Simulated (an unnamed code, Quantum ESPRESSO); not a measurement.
# Sc2AsP (invented, CuAu-ordered zincblende type): band edges in two programs, part 4 of 6

How far can the band-edge numbers of Sc2AsP (invented, CuAu-ordered zincblende type) be trusted? Compute them twice, with different programs.

Quantum ESPRESSO 7.5 and the unnamed code; DFT PBEsol, scalar-relativistic, plane waves, GBRV ultrasoft pseudopotentials (the session's first sound run).

So far. Step 4 (Effective masses, Quantum ESPRESSO): The refined gap is 1.347 eV, within a few meV of the value on the ground-state mesh. Step 6 (Deformation potentials, Quantum ESPRESSO): One per cent more volume, by uniform scaling, moves the gap of 1.35 eV by +10 meV.

## (7) Zone-centre phonons and dielectric response, Quantum ESPRESSO

The response to fields and displacements at Γ gives ε∞, the Born charges and the optical modes.

This step: DFT PBEsol, scalar-relativistic, plane waves, GBRV ultrasoft pseudopotentials (Quantum ESPRESSO 7.5).

ph.in reads:

```
phonons
 &inputph
    prefix='x',
    outdir='./tmp',
    fildyn='g.dyn',
    tr2_ph=1.0d-16,
    epsil=.true.,
 /
0.000000000 0.000000000 0.000000000
```

scf.in reads:

```
 &control
    calculation='scf',
    prefix='x',
    outdir='./tmp',
    pseudo_dir='./pseudo',
    tprnfor=.true.,
    tstress=.true.,
 /
 &system
    ibrav=0,
    nat=4,
    ntyp=3,
    ecutwfc=40.0,
    ecutrho=240.0,
    occupations='fixed',
    nbnd=18,
 /
 &electrons
    conv_thr=1.0d-12,
    mixing_beta=0.7,
    electron_maxstep=100,
 /
ATOMIC_SPECIES
 P      30.9738  P.upf
 As     74.9216  As.upf
 Sc     44.9559  Sc.upf
CELL_PARAMETERS angstrom
     4.218539363    0.000000000    0.000000000
     0.000000000    4.218539363    0.000000000
     0.000000000    0.000000000    5.928812734
ATOMIC_POSITIONS crystal
 P      0.000000000   0.000000000   0.000000000
 As     0.500000000   0.500000000   0.500000000
 Sc     0.000000000   0.500000000   0.240185600
 Sc     0.500000000   0.000000000   0.759814400
K_POINTS automatic
 6 6 4 0 0 0
```

Run with:

```
OMP_NUM_THREADS=1 mpirun -n 4 ph.x -nk 4 -in ph.in > ph.out
```

Output:

```text
[banner, memory and clock lines left out]
Program PHONON v.7.5

     ./tmp/x.save/

     IMPORTANT: XC functional enforced from input :
     Exchange-correlation= PBESOL
                           (   1   4  10   8   0   0   0)
     Any further DFT definition will be discarded
     Please, verify this is what you really want

     G-vector sticks info

     Check: negative core charge=   -0.000002
     Reading collected, re-writing distributed wavefunctions in ./tmp/

     Number and degeneracy of irreps per q-point
       N         xq(1)         xq(2)         xq(3)   N irreps
       1   0.000000000   0.000000000   0.000000000       8
        1   1   1   1   2   2   2   2

     Calculation of q =    0.0000000   0.0000000   0.0000000

     phonons

     bravais-lattice index     =            0
     lattice parameter (alat)  =       7.9719  a.u.
     unit-cell volume          =     712.0140 (a.u.)^3
     number of atoms/cell      =            4
     number of atomic types    =            3
     kinetic-energy cut-off    =      40.0000  Ry
     charge density cut-off    =     240.0000  Ry
     convergence threshold     =      1.0E-16
     beta                      =       0.7000
     number of iterations used =            4
     Exchange-correlation= PBESOL
                           (   1   4  10   8   0   0   0)

     celldm(1)=    7.97188  celldm(2)=    0.00000  celldm(3)=    0.00000
     celldm(4)=    0.00000  celldm(5)=    0.00000  celldm(6)=    0.00000

     crystal axes: (cart. coord. in units of alat)
               a(1) = (  1.0000  0.0000  0.0000 )
               a(2) = (  0.0000  1.0000  0.0000 )
               a(3) = (  0.0000  0.0000  1.4054 )

     reciprocal axes: (cart. coord. in units 2 pi/alat)
               b(1) = (  1.0000  0.0000  0.0000 )
               b(2) = (  0.0000  1.0000  0.0000 )
               b(3) = (  0.0000  0.0000  0.7115 )

     Atoms inside the unit cell:

     Cartesian axes

     site n.  atom      mass           positions (alat units)
        1  P      30.9738   tau(    1) = (    0.00000    0.00000    0.00000  )
        2  As     74.9216   tau(    2) = (    0.50000    0.50000    0.70271  )
        3  Sc     44.9559   tau(    3) = (    0.00000    0.50000    0.33756  )
        4  Sc     44.9559   tau(    4) = (    0.50000    0.00000    1.06786  )

     Computing dynamical matrix for
                    q = (   0.0000000   0.0000000   0.0000000 )

      9 Sym.Ops. (with q -> -q+G )

     G cutoff =  386.3434  (  44631 G-vectors)     FFT grid: ( 40, 40, 60)
     G cutoff =  257.5622  (  24273 G-vectors)  smooth grid: ( 36, 36, 45)
     number of k points=    30
                       cart. coord. in units 2pi/alat
        k(    1) = (   0.0000000   0.0000000   0.0000000), wk =   0.0138889
        k(    2) = (   0.0000000   0.0000000   0.1778830), wk =   0.0277778
        k(    3) = (   0.0000000   0.0000000  -0.3557659), wk =   0.0138889
        k(    4) = (   0.0000000   0.1666667   0.0000000), wk =   0.0555556
        k(    5) = (   0.0000000   0.1666667   0.1778830), wk =   0.1111111
        k(    6) = (   0.0000000   0.1666667  -0.3557659), wk =   0.0555556
        k(    7) = (   0.0000000   0.3333333   0.0000000), wk =   0.0555556
        k(    8) = (   0.0000000   0.3333333   0.1778830), wk =   0.1111111
        k(    9) = (   0.0000000   0.3333333  -0.3557659), wk =   0.0555556
        k(   10) = (   0.0000000  -0.5000000   0.0000000), wk =   0.0277778
        k(   11) = (   0.0000000  -0.5000000   0.1778830), wk =   0.0555556
        k(   12) = (   0.0000000  -0.5000000  -0.3557659), wk =   0.0277778
        k(   13) = (   0.1666667   0.1666667   0.0000000), wk =   0.0555556
        k(   14) = (   0.1666667   0.1666667   0.1778830), wk =   0.1111111
        k(   15) = (   0.1666667   0.1666667  -0.3557659), wk =   0.0555556
        k(   16) = (   0.1666667   0.3333333   0.0000000), wk =   0.1111111
[...]
k(   23) = (   0.3333333   0.3333333   0.1778830), wk =   0.1111111
        k(   24) = (   0.3333333   0.3333333  -0.3557659), wk =   0.0555556
        k(   25) = (   0.3333333  -0.5000000   0.0000000), wk =   0.0555556
        k(   26) = (   0.3333333  -0.5000000   0.1778830), wk =   0.1111111
        k(   27) = (   0.3333333  -0.5000000  -0.3557659), wk =   0.0555556
        k(   28) = (  -0.5000000  -0.5000000   0.0000000), wk =   0.0138889
        k(   29) = (  -0.5000000  -0.5000000   0.1778830), wk =   0.0277778
        k(   30) = (  -0.5000000  -0.5000000  -0.3557659), wk =   0.0138889

     PseudoPot. # 1 for P  read from file:
     ./pseudo/P.upf
     Pseudo is Ultrasoft + core correction, Zval =  5.0
     Using radial grid of  903 points,  6 beta functions with:
                l(1) =   0
                l(2) =   0
                l(3) =   1
                l(4) =   1
                l(5) =   2
                l(6) =   2
     Q(r) pseudized with  8 coefficients,  rinner =    1.300   1.300   1.300
                                                       1.300   1.300

     PseudoPot. # 2 for As read from file:
     ./pseudo/As.upf
     Pseudo is Ultrasoft + core correction, Zval =  5.0
     Using radial grid of  875 points,  6 beta functions with:
                l(1) =   0
                l(2) =   0
                l(3) =   1
                l(4) =   1
                l(5) =   2
                l(6) =   2
     Q(r) pseudized with  8 coefficients,  rinner =    1.300   1.300   1.300
                                                       1.300   1.300

     PseudoPot. # 3 for Sc read from file:
     ./pseudo/Sc.upf
     Pseudo is Ultrasoft + core correction, Zval = 11.0
     Using radial grid of  849 points,  6 beta functions with:
                l(1) =   0
                l(2) =   0
                l(3) =   1
                l(4) =   1
                l(5) =   2
                l(6) =   2
     Q(r) pseudized with  6 coefficients,  rinner =    1.200   1.200   1.200
                                                       1.200   1.200

     Mode symmetry, D_2d (-42m) point group:

     Electric field:
     Dielectric constant
     Born effective charges as d Force / d E

     Atomic displacements:
     There are    8 irreducible representations

     Representation     1      1 modes -  To be done

     Representation     2      1 modes -  To be done

     Representation     3      1 modes -  To be done

     Representation     4      1 modes -  To be done

     Representation     5      2 modes -  To be done

     Representation     6      2 modes -  To be done

     Representation     7      2 modes -  To be done

     Representation     8      2 modes -  To be done

     Alpha used in Ewald sum =   2.3000

     Electric Fields Calculation

[...]
atom    3  Sc    Mean Z*:        2.92619
      Ex  (        2.85443        0.00000        0.00000 )
      Ey  (        0.00000        3.00387        0.00000 )
      Ez  (        0.00000        0.00000        2.92027 )
           atom    4  Sc    Mean Z*:        2.92619
      Ex  (        3.00387       -0.00000        0.00000 )
      Ey  (       -0.00000        2.85443        0.00000 )
      Ez  (        0.00000        0.00000        2.92027 )

          Effective charges Sum: Mean:        0.00222
              0.00390        0.00000        0.00000
             -0.00000        0.00390        0.00000
              0.00000        0.00000       -0.00113

          Effective charges (d Force / dE) in cartesian axis with asr applied:
           atom    1  P     Mean Z*:       -2.98122
      E*x (       -3.02369       -0.00000        0.00000 )
      E*y (        0.00000       -3.02369        0.00000 )
      E*z (        0.00000        0.00000       -2.89627 )
           atom    2  As    Mean Z*:       -2.87005
      E*x (       -2.83266        0.00000        0.00000 )
      E*y (        0.00000       -2.83266        0.00000 )
      E*z (        0.00000        0.00000       -2.94483 )
           atom    3  Sc    Mean Z*:        2.92563
      E*x (        2.85345        0.00000        0.00000 )
      E*y (        0.00000        3.00290        0.00000 )
      E*z (        0.00000        0.00000        2.92055 )
           atom    4  Sc    Mean Z*:        2.92563
      E*x (        3.00290       -0.00000        0.00000 )
      E*y (       -0.00000        2.85345        0.00000 )
      E*z (        0.00000        0.00000        2.92055 )

     Representation #   1 mode #   1

     Self-consistent Calculation

      thresh= 1.000E-02 alpha_mix =  0.700 |ddv_scf|^2 =  3.254E-05

      thresh= 5.704E-04 alpha_mix =  0.700 |ddv_scf|^2 =  5.274E-05

      thresh= 7.262E-04 alpha_mix =  0.700 |ddv_scf|^2 =  2.376E-07

      thresh= 4.874E-05 alpha_mix =  0.700 |ddv_scf|^2 =  1.387E-09

      thresh= 3.724E-06 alpha_mix =  0.700 |ddv_scf|^2 =  1.592E-09

[...]
End of self-consistent calculation

     Convergence has been achieved

     Representation #   2 mode #   2

     Self-consistent Calculation

[...]
End of self-consistent calculation

     Convergence has been achieved

     Representation #   3 mode #   3

     Self-consistent Calculation

[...]
End of self-consistent calculation

     Convergence has been achieved

     Representation #   4 mode #   4

     Self-consistent Calculation

[...]
End of self-consistent calculation

     Convergence has been achieved

     Representation #   5 modes #   5   6

     Self-consistent Calculation

[...]
End of self-consistent calculation

     Convergence has been achieved

     Representation #   6 modes #   7   8

     Self-consistent Calculation

[...]
End of self-consistent calculation

     Convergence has been achieved

     Representation #   7 modes #   9  10

     Self-consistent Calculation

[...]
End of self-consistent calculation

     Convergence has been achieved

     Representation #   8 modes #  11  12

     Self-consistent Calculation

      thresh= 1.000E-02 alpha_mix =  0.700 |ddv_scf|^2 =  1.426E-07

      thresh= 3.776E-05 alpha_mix =  0.700 |ddv_scf|^2 =  5.253E-08

      thresh= 2.292E-05 alpha_mix =  0.700 |ddv_scf|^2 =  2.575E-10

      thresh= 1.605E-06 alpha_mix =  0.700 |ddv_scf|^2 =  2.048E-11

      thresh= 4.526E-07 alpha_mix =  0.700 |ddv_scf|^2 =  2.316E-13

      thresh= 4.813E-08 alpha_mix =  0.700 |ddv_scf|^2 =  1.227E-14

      thresh= 1.108E-08 alpha_mix =  0.700 |ddv_scf|^2 =  8.700E-16

      thresh= 2.950E-09 alpha_mix =  0.700 |ddv_scf|^2 =  1.668E-17

     End of self-consistent calculation

     Convergence has been achieved

     Number of q in the star =    1
     List of q in the star:
          1   0.000000000   0.000000000   0.000000000

          Dielectric constant in cartesian axis

          (       8.649859336       0.000000000       0.000000000 )
          (       0.000000000       8.649859336       0.000000000 )
          (       0.000000000       0.000000000       8.722907393 )

          Effective charges (d Force / dE) in cartesian axis without acoustic sum rule applied (asr)

           atom    1  P     Mean Z*:       -2.98066
      Ex  (       -3.02272       -0.00000        0.00000 )
      Ey  (        0.00000       -3.02272        0.00000 )
      Ez  (        0.00000        0.00000       -2.89655 )
           atom    2  As    Mean Z*:       -2.86950
      Ex  (       -2.83169        0.00000        0.00000 )
      Ey  (        0.00000       -2.83169        0.00000 )
      Ez  (        0.00000        0.00000       -2.94511 )
           atom    3  Sc    Mean Z*:        2.92619
      Ex  (        2.85443        0.00000        0.00000 )
      Ey  (        0.00000        3.00387        0.00000 )
      Ez  (        0.00000        0.00000        2.92027 )
           atom    4  Sc    Mean Z*:        2.92619
      Ex  (        3.00387       -0.00000        0.00000 )
      Ey  (       -0.00000        2.85443        0.00000 )
      Ez  (        0.00000        0.00000        2.92027 )

          Effective charges Sum: Mean:        0.00222
              0.00390        0.00000        0.00000
             -0.00000        0.00390        0.00000
              0.00000        0.00000       -0.00113

          Effective charges (d Force / dE) in cartesian axis with asr applied:
           atom    1  P     Mean Z*:       -2.98122
      E*x (       -3.02369       -0.00000        0.00000 )
      E*y (        0.00000       -3.02369        0.00000 )
      E*z (        0.00000        0.00000       -2.89627 )
           atom    2  As    Mean Z*:       -2.87005
      E*x (       -2.83266        0.00000        0.00000 )
      E*y (        0.00000       -2.83266        0.00000 )
      E*z (        0.00000        0.00000       -2.94483 )
           atom    3  Sc    Mean Z*:        2.92563
      E*x (        2.85345        0.00000        0.00000 )
      E*y (        0.00000        3.00290        0.00000 )
      E*z (        0.00000        0.00000        2.92055 )
           atom    4  Sc    Mean Z*:        2.92563
      E*x (        3.00290       -0.00000        0.00000 )
      E*y (       -0.00000        2.85345        0.00000 )
      E*z (        0.00000        0.00000        2.92055 )

     Diagonalizing the dynamical matrix

     q = (    0.000000000   0.000000000   0.000000000 )

 **************************************************************************
     freq (    1) =      -0.462278 [THz] =     -15.419923 [cm-1]
     freq (    2) =      -0.417302 [THz] =     -13.919694 [cm-1]
     freq (    3) =      -0.417302 [THz] =     -13.919694 [cm-1]
     freq (    4) =       2.217728 [THz] =      73.975433 [cm-1]
     freq (    5) =       2.217728 [THz] =      73.975433 [cm-1]
     freq (    6) =       6.467953 [THz] =     215.747693 [cm-1]
     freq (    7) =       7.348743 [THz] =     245.127684 [cm-1]
     freq (    8) =       7.348743 [THz] =     245.127684 [cm-1]
     freq (    9) =       7.768240 [THz] =     259.120578 [cm-1]
     freq (   10) =       9.077817 [THz] =     302.803383 [cm-1]
     freq (   11) =       9.371391 [THz] =     312.595946 [cm-1]
     freq (   12) =       9.371391 [THz] =     312.595946 [cm-1]
 **************************************************************************

     Mode symmetry, D_2d (-42m) point group:

     freq (   1-   1) =        -15.4  [cm-1]   --> B_2  X_3  W_2   I+R
     freq (   2-   3) =        -13.9  [cm-1]   --> E    X_5  W_3   I+R
     freq (   4-   5) =         74.0  [cm-1]   --> E    X_5  W_3   I+R
     freq (   6-   6) =        215.7  [cm-1]   --> B_2  X_3  W_2   I+R
     freq (   7-   8) =        245.1  [cm-1]   --> E    X_5  W_3   I+R
     freq (   9-   9) =        259.1  [cm-1]   --> A_1  X_1  W_1   R
     freq (  10-  10) =        302.8  [cm-1]   --> B_2  X_3  W_2   I+R
     freq (  11-  12) =        312.6  [cm-1]   --> E    X_5  W_3   I+R
```

Hardware: 4 MPI ranks of Arm Neoverse V2, shared host.

ε∞:

```
8.65 0.00 0.00
0.00 8.65 0.00
0.00 0.00 8.72
```

Born charge (rows field, columns displacement), before the sum rule (e), principal values of the symmetric part by kind of site:

```
atom  atoms with these values    low  middle   high   mean
  P1                        1  -3.02   -3.02  -2.90  -2.98
 As2                        1  -2.95   -2.83  -2.83  -2.87
 Sc3                        2   2.85    2.92   3.00   2.93
```

In full for Sc3:

```
2.85 0.00 0.00
0.00 3.00 0.00
0.00 0.00 2.92
```

Normalised displacements of the dynamical-matrix file; no sum rule. Modes at Γ, with each element's share of the kinetic energy (negative means imaginary):

```
mode  frequency (cm⁻¹)         symmetry  P %  As %  Sc %
   1             -15.4  B_2 X_3 W_2 I+R   16    39    46
   2             -13.9    E X_5 W_3 I+R   15    40    45
   3             -13.9    E X_5 W_3 I+R   15    40    45
   4              74.0    E X_5 W_3 I+R   26    27    47
   5              74.0    E X_5 W_3 I+R   26    27    47
   6             215.7  B_2 X_3 W_2 I+R   18    60    22
   7             245.1    E X_5 W_3 I+R    0    33    67
   8             245.1    E X_5 W_3 I+R    0    33    67
   9             259.1    A_1 X_1 W_1 R    0     0   100
  10             302.8  B_2 X_3 W_2 I+R   66     1    33
  11             312.6    E X_5 W_3 I+R   59     0    41
  12             312.6    E X_5 W_3 I+R   59     0    41
```

Displacements in mode 1 (-15.4 cm⁻¹), the largest set to 1:
```
P1   0.00  0.00 -1.00
As2  0.00  0.00 -1.00
Sc3  0.00  0.00 -0.99
Sc4  0.00  0.00 -0.99
```

Displacements in mode 12 (312.6 cm⁻¹), the largest set to 1:
```
P1   0.04 -1.00  0.00
As2  0.00 -0.06  0.00
Sc3  0.00  0.69  0.00
Sc4 -0.03  0.10  0.00
```

The three lowest modes stand at up to 15 cm⁻¹ in size, where pure translations would give zero.

(Part 4 of 6 ends here.)

[Launcher and loader lines and one remark on files are left out of these logs.]

[Logs are printed without paths, hosts, clocks, repeated set-up lines and the standing remarks that a program may print on its own settings, such as how far it seeks lower states.]

[Hosts, paths, dates, database ids (printed as entryN), source tags and the programs' standing remarks are cut or masked in the printed files.]
